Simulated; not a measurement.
# (BaO)1(KF)2 [001] superlattice, started as rocksalt type: phonon inputs changed, part 2 of 2

Which inputs matter for the phonons of (BaO)1(KF)2 [001] superlattice, started as rocksalt type, and which break the run?

DFT LDA, scalar-relativistic, plane waves, PAW.

So far. Step 2 (Linear response at the zone centre): Before it was imposed, the acoustic sum rule was missed by 3.6e-5 eV/Å² and the charge sum rule by 0.0043 e. Small misses are needed for a sound result but don't prove that mesh and cutoff are converged. The lowest optical mode is real, 73.6 cm⁻¹.

The structure was built from a prototype and need not be the compound's stable phase.

## (4) Test: no field response

The change under test: no field response. Against the base run the input also has a 2×2×2 q mesh and no Raman tensors.

The program solved the field response by itself, so the dipole term is present after all.

input.yaml

```yaml
crystal:
  lattice:
    - [2.6362841363, 2.6362841363, 0.0]
    - [-2.6362841363, 2.6362841363, 0.0]
    - [2.6362841363, 0.0, 7.9520778855]
  atoms:
    - { symbol: Ba, position: [0.0, 0.0, 0.0] }
    - { symbol: F, position: [0.832047166, 0.167952834, 0.3359056679] }
    - { symbol: F, position: [0.167952834, 0.832047166, 0.6640943321] }
    - { symbol: K, position: [0.3309566735, 0.6690433265, 0.338086653] }
    - { symbol: K, position: [0.6690433265, 0.3309566735, 0.661913347] }
    - { symbol: O, position: [0.5, 0.5, 0.0] }
kpoints:
  mp_grid: { grid: [8, 8, 8] }
hamiltonian:
  xc: lda
scf:
  occupations: { method: fixed }
output:
  eigenvalues: true
phonons:
  method: dfpt
  qmesh: [2, 2, 2]
  temperatures: { t_max: 1000, t_step: 50 }
  qpath:
    path:
      - [[0.0, 0.0, 0.0], [0.5, 0.5, 0.0], [0.5, 0.5, 0.25], [0.5, 0.0, 0.5], [0.0, 0.0, 0.0], [0.0, 0.0, 0.5], [0.47252339, 0.0, 0.73626169]]
      - [[0.52747661, 0.0, 0.26373831], [0.0, 0.0, 0.0]]
      - [[0.5, 0.5, 0.0], [0.52747661, 0.47252339, 0.02747661]]
      - [[0.47252339, 0.47252339, 0.5], [0.0, 0.0, 0.5]]
    npoints: 10
```

Command:

```sh
dft run input.yaml --threads 8 --pin off --max-ram 14336MiB --backend cpu --events-out ev --progress --plain --runs-dir out
```

Numbers of over 12 decimals in the logs are rounded to 6 here.

Output:

```text
Warning: phonons: the dynamical matrix that this run interpolates holds no multipole term above the dipole-dipole one, and a site of this crystal is no centre of inversion, so its interpolated transverse optical and acoustic branches and sound speeds can stay off near Gamma, and the density of states and the thermodynamics with them. What a run solves at a wave vector of phonons.qpoints, Gamma apart, where the deck admits one, is free of this, and under fd what a larger phonons.supercell samples
[...]
Crystal: 6 atoms, lattice volume = 110.534 Å³
Basis set: ecut = 420 eV, 2159 PW (Γ), exchange–correlation on 50×50×120 points (8 copies of the dense FFT grid, shifted against one another)
Bands: 30, of which v1, the nominal top of the filled ones, is band 24 counted from 1 (23 counted from 0)
Symmetry: 16 space group operations
k-points: 150 of 512 (irreducible under 4 space group operations)
[...]
SCF iter   1: F=—  HF=-10923.051790 eV  |F-HF|=—  |Δ(HF+E_count)|=         —  Δρ=1.65e-2  dr2=2.55e-1  ethr=1.77e-3  ⟨swp⟩=4.8  Hψ=18759  notcnv=0  defer=544
[...]
SCF iter  10: F=-10922.985436 eV  HF=-10922.985436 eV  |F-HF|=3.64e-12  |Δ(HF+E_count)|=  2.55e-11  Δρ=6.29e-8  dr2=5.08e-12  ethr=1.00e-12  ⟨swp⟩=11.0  Hψ=32957  notcnv=0
SCF 1 converged in 10 iterations: F = -10922.985436 eV  dr2 = 5.08e-12
[...]
k-points: 260 of 512 (irreducible under 1 space group operation, time reversal used)
[...]
iter 1 solved again at ethr=7.34e-8 eV; its pass at ethr=3.10e-3 eV (dr2=3.53e-5 eV) is discarded
SCF iter   1: F=—  HF=-10922.985436 eV  |F-HF|=—  |Δ(HF+E_count)|=         —  Δρ=3.00e-7  dr2=3.59e-11  ethr=7.34e-8  ⟨swp⟩=3.0  Hψ=52963  notcnv=0  defer=1036
eigensolver tolerance schedule: the retry pair's looser diagonalisation over-reported the residual by 983219.02 of it (diagonalisation noise at an unbounded share of the residual, at the tolerance the schedule requests for it); recorded, not acted on — ethr = c·dr2/N_el stays at c = 1.0e-1
[...]
SCF iter   2: F=—  HF=-10922.985436 eV  |F-HF|=—  |Δ(HF+E_count)|=   5.84e-7  Δρ=2.48e-7  dr2=3.59e-11  ethr=1.00e-12  ⟨swp⟩=11.6  Hψ=47456  notcnv=0
SCF iter   3: F=-10922.985436 eV  HF=-10922.985436 eV  |F-HF|=1.82e-12  |Δ(HF+E_count)|=  1.82e-12  Δρ=1.20e-7  dr2=8.41e-12  ethr=1.00e-12  ⟨swp⟩=1.0  Hψ=16275  notcnv=0
SCF 2 converged in 3 iterations: F = -10922.985436 eV  dr2 = 8.41e-12
NSCF: frozen V_eff on 3 k-points
[...]
SCF converged after 10 iterations
Free energy (F): -10922.985436 eV
[...]
Internal energy: -10922.985436 eV  (E = F + TS)
E sigma→0 (E₀):  -10922.985436 eV
Fermi energy:    7.000611 eV
[...]
--- Band table (eV; the first three rows and the last of 150) ---
  k-point 0: bands = [... 20 lower, 2.7815, 5.8842, 6.5412, 6.5412, 9.3090, 9.4569, 11.1674, 12.2821, ... 2 higher]
  k-point 1: bands = [... 20 lower, 2.7609, 5.8802, 6.5411, 6.5411, 9.3965, 9.4457, 11.2253, 11.9790, ... 2 higher]
  k-point 2: bands = [... 20 lower, 2.7058, 5.8745, 6.5410, 6.5410, 9.4201, 9.6365, 11.3856, 11.5091, ... 2 higher]
  k-point 149: bands = [... 20 lower, 2.7574, 5.8572, 6.9977, 7.0006, 9.7376, 10.1478, 11.7287, 12.9607, ... 2 higher]
--- Phonons (Γ-DFPT): 12 representative perturbations + reference (Σ response iterations 40) ---
  ASR residual: 3.123e-5 → 0.000e0 eV/Å²; symmetrization residual: 5.119e-6 eV/Å²
[...]
ASR residual per site (eV/Å²): 3.12e-5 1.96e-5 1.96e-5 2.60e-5 2.60e-5 2.36e-5
[...]
Unit cell's response to a homogeneous field, on a k mesh of 8×8×8: 3 representative field directions (Σ response iterations 26)
  ε∞ (high-frequency dielectric tensor):
        2.938934     0.000000     0.000000
       -0.000000     2.938934     0.000000
        0.000000     0.000000     2.527397
  ε⁰ (static dielectric tensor): not given — the deck does not say what the cell's rigid motions are, and on a molecule in a box or a wire the rigid rotations would enter the sum over the modes at Γ. For a crystal or a slab, whose only rigid motions are the translations, set phonons.rigid_motions: translations.
  Born effective charges Z* (e; rows j = field, columns β = displacement):
    site 0:
         2.97076   -0.00000    0.00000
         0.00000    2.97076    0.00000
         0.00000    0.00000    1.89977
    site 1:
        -1.09841   -0.00000    0.00000
         0.00000   -1.09841    0.00000
         0.00000    0.00000   -1.47706
    site 2:
        -1.09841   -0.00000    0.00000
         0.00000   -1.09841   -0.00000
         0.00000    0.00000   -1.47706
    site 3:
         1.13837    0.00000    0.00000
        -0.00000    1.13837    0.00000
         0.00000   -0.00000    1.27186
    site 4:
         1.13837    0.00000    0.00000
         0.00000    1.13837   -0.00000
         0.00000    0.00000    1.27186
    site 5:
        -3.05068    0.00000    0.00000
        -0.00000   -3.05068    0.00000
         0.00000    0.00000   -1.48939
  Z* charge neutrality: 1.013e-6 e pre-enforcement
  k-mesh period / interband length: 29.8 Å / 1.42 Å = 20.97 at k = (0.0000, 0.0000, 0.0000), direct gap 2.768 eV — 14 or more, which is no proof of convergence
  optical modes at Γ without the LO–TO term, one row a degenerate level:
      ω (cm⁻¹)  modes    IR ((D/Å)²/amu)
         73.60      2             0.1034
         81.32      2             0.0000
        155.82      1             0.0073
        165.14      2            35.7069
        182.87      1             0.0000
        183.29      2             2.9149
        183.55      1            10.3438
        187.82      2             0.0000
        239.63      1             0.6618
        266.69      1             0.0000
  optical modes at Γ + LO–TO along q̂ = [1.0000, 0.0000, 0.0000]:
      ω (cm⁻¹)  modes    IR ((D/Å)²/amu)
         73.60      1             0.0517
         73.94      1             0.0011
         81.32      2             0.0000
        155.82      1             0.0073
        165.14      1            17.8534
        181.92      1             0.0037
        182.87      1             0.0000
        183.29      1             1.4574
        183.55      1            10.3438
[...]
optical modes at Γ + LO–TO along q̂ = [0.0000, 1.0000, 0.0000]:
      ω (cm⁻¹)  modes    IR ((D/Å)²/amu)
[...]
266.69      1             0.0000
        393.51      1            19.3578
  optical modes at Γ + LO–TO along q̂ = [0.0000, 0.0000, 1.0000]:
      ω (cm⁻¹)  modes    IR ((D/Å)²/amu)
         73.60      2             0.1034
         81.32      2             0.0000
        155.84      1             0.0001
        165.14      2            35.7069
        182.87      1             0.0000
        183.29      2             2.9149
        187.82      2             0.0000
        235.58      1             0.0857
        266.69      1             0.0000
        345.96      1            10.9270
--- Phonons (arbitrary-q DFPT): 6 irreducible q on the 2×2×2 mesh ---
  q = [0.0000, 0.0000, 0.0000] (star 1, of the zone-centre solve; hermiticity 1.60e-6, symmetrization 4.36e-14, taken by the last average 4.08e-7): -0.00 -0.00 0.00 73.60 73.60 81.32 81.32 155.82 165.14 165.14 182.87 183.29 183.29 183.55 187.82 187.82 239.63 266.69
  q = [0.0000, 0.0000, -0.5000] (star 1, 12 solved perturbations on 150 of 512 k-point pairs; hermiticity 1.24e-6, symmetrization 1.51e-13, taken by the last average 3.55e-7): 32.60 32.60 57.80 57.80 83.09 87.47 87.47 126.85 165.60 165.60 169.68 183.30 183.30 187.41 187.41 212.80 315.47 325.21
[...]
sum rule: each row above includes the acoustic sum rule's correction from the zone centre's row sums; it moved no ω² by more than (0.63 cm⁻¹)²
  mesh force constants: q→R imaginary residual 5.77e-18; ASR residual 3.123e-5 → 0.000e0 eV/Å²; symmetrization residual 4.441e-16 eV/Å²
  interpolated dispersion: 95 rows × 18 modes
  density of states and harmonic sums: on the 18×18×8 q-mesh, interpolated from the force constants of a 2×2×2 supercell (with the dipole–dipole term)
  largest difference from the sums on the solved wave vectors: F 3.64e-2 eV, S 6.89e-5 and C_V 3.19e-5 eV/K
  zero-point energy: 0.189758 eV/cell   skipped modes (ω ≤ 0): 3   left out of the sums: 6.43e-5 of the cell's modes: C_V's classical limit lies that fraction below 3 k_B per atom; for a crystal, a wire or a layer, F and S can be off by more, and a phonons.interpolated_qmesh denser along its periods is the remedy for the sampling
```

Elapsed: 4.9 min, on 8 threads of AMD EPYC 9R45, shared host; peak memory 3.5 GiB; 37 min of CPU time.

Numbers from this step:

* sum-rule residual before enforcement: 3.12e-5 eV/Å²
* miss of the charge sum rule: 1.01e-6 e
* lowest frequency on the path: 0 cm⁻¹
* highest frequency on the path or at a solved wavevector: 412.8 cm⁻¹
* mean frequency: 170.1 cm⁻¹
* Debye temperature (second moment): 344 K
* logarithmic mean frequency: 154.2 cm⁻¹
* largest Born charge (third of the trace): 2.614 e
* top of the zone-centre spectrum with the field: 393.5 cm⁻¹
* lowest mode on the q mesh (acoustic modes at Γ apart): 32.6 cm⁻¹
* zero-point energy per atom: 31.63 meV
* heat capacity at 300 K: 23.41 J/(mol atoms K)
* vibrational entropy at 300 K: 33.27 J/(mol atoms K)

Frequencies (cm⁻¹) solved at each irreducible wavevector; negative means imaginary. Frequencies by wavevector, by row:

| q in reciprocal lattice units | star | mode 1 | mode 2 | mode 3 | mode 4 | mode 16 | mode 17 | mode 18 |
| --- | --- | --- | --- | --- | --- | --- | --- | --- |
| 0 0 0 | 1 | 0 | 0 | 0 | 73.6 | 187.8 | 239.6 | 266.7 |
| 0 0 -0.5 | 1 | 32.6 | 32.6 | 57.8 | 57.8 | 212.8 | 315.5 | 325.2 |
| 0 -0.5 0 | 2 | 63.2 | 71.4 | 116.6 | 116.6 | 263.7 | 273.1 | 412.8 |
| 0 -0.5 -0.5 | 2 | 63.2 | 71.4 | 116.6 | 116.6 | 263.7 | 273.1 | 412.8 |
| -0.5 -0.5 0 | 1 | 64.2 | 75.8 | 95.8 | 118.3 | 196.5 | 216.9 | 235.4 |
| -0.5 -0.5 -0.5 | 1 | 64.2 | 75.8 | 95.8 | 118.3 | 196.5 | 216.9 | 235.4 |

Without the LO-TO term. Patterns of degenerate modes are one choice out of their space. Modes at Γ, with each element's share of the kinetic energy:

```
mode  frequency (cm⁻¹)  symmetry  Ba %  F %  K %  O %
   1               0.0  acoustic    51   14   29    6
   2               0.0  acoustic    51   14   29    6
   3               0.0  acoustic    51   14   29    6
   4              73.6        Eu    41   19   38    2
   5              73.6        Eu    41   19   38    2
   6              81.3        Eg     0   33   67    0
   7              81.3        Eg     0   33   67    0
   8             155.8       A2u    42    9   48    1
   9             165.1        Eu     7    2    3   87
  10             165.1        Eu     7    2    3   87
  11             182.9       A1g     0    5   95    0
  12             183.3        Eu     0   65   31    4
  13             183.3        Eu     0   65   31    4
  14             183.6       A2u     6   28   14   52
  15             187.8        Eg     0   67   33    0
  16             187.8        Eg     0   67   33    0
  17             239.6       A2u     1   49    9   41
  18             266.7       A1g     0   95    5    0
```

With no field response the modes at Γ move by less than 0.1 cm⁻¹.

## (5) Results

```
highest optical mode at the zone centre (no LO-TO term), base              : 267 cm⁻¹
lowest optical zone-centre mode, base                                      : 73.6 cm⁻¹
highest optical mode at the zone centre (no LO-TO term), no field response : 267 cm⁻¹
lowest optical zone-centre mode, no field response                         : 73.6 cm⁻¹
```

**Reading.** With Raman by displacements the run was refused at the start: Raman tensors asked of finite displacements. With no field response the modes at Γ move by less than 0.1 cm⁻¹. Spin-orbit coupling is left out, which can matter for the heavy elements here. The starting cell was built on a prototype and not taken from a measurement, so the phase need not exist. These are harmonic frequencies at zero temperature: anharmonic shifts, linewidths and thermal expansion are left out.

[Logs are printed without paths, hosts, clocks, repeated set-up lines and the standing remarks that a program may print on its own settings, such as how far it seeks lower states.]

[Hosts, paths, dates, database ids (printed as entryN), source tags and the programs' standing remarks are cut or masked in the printed files.]
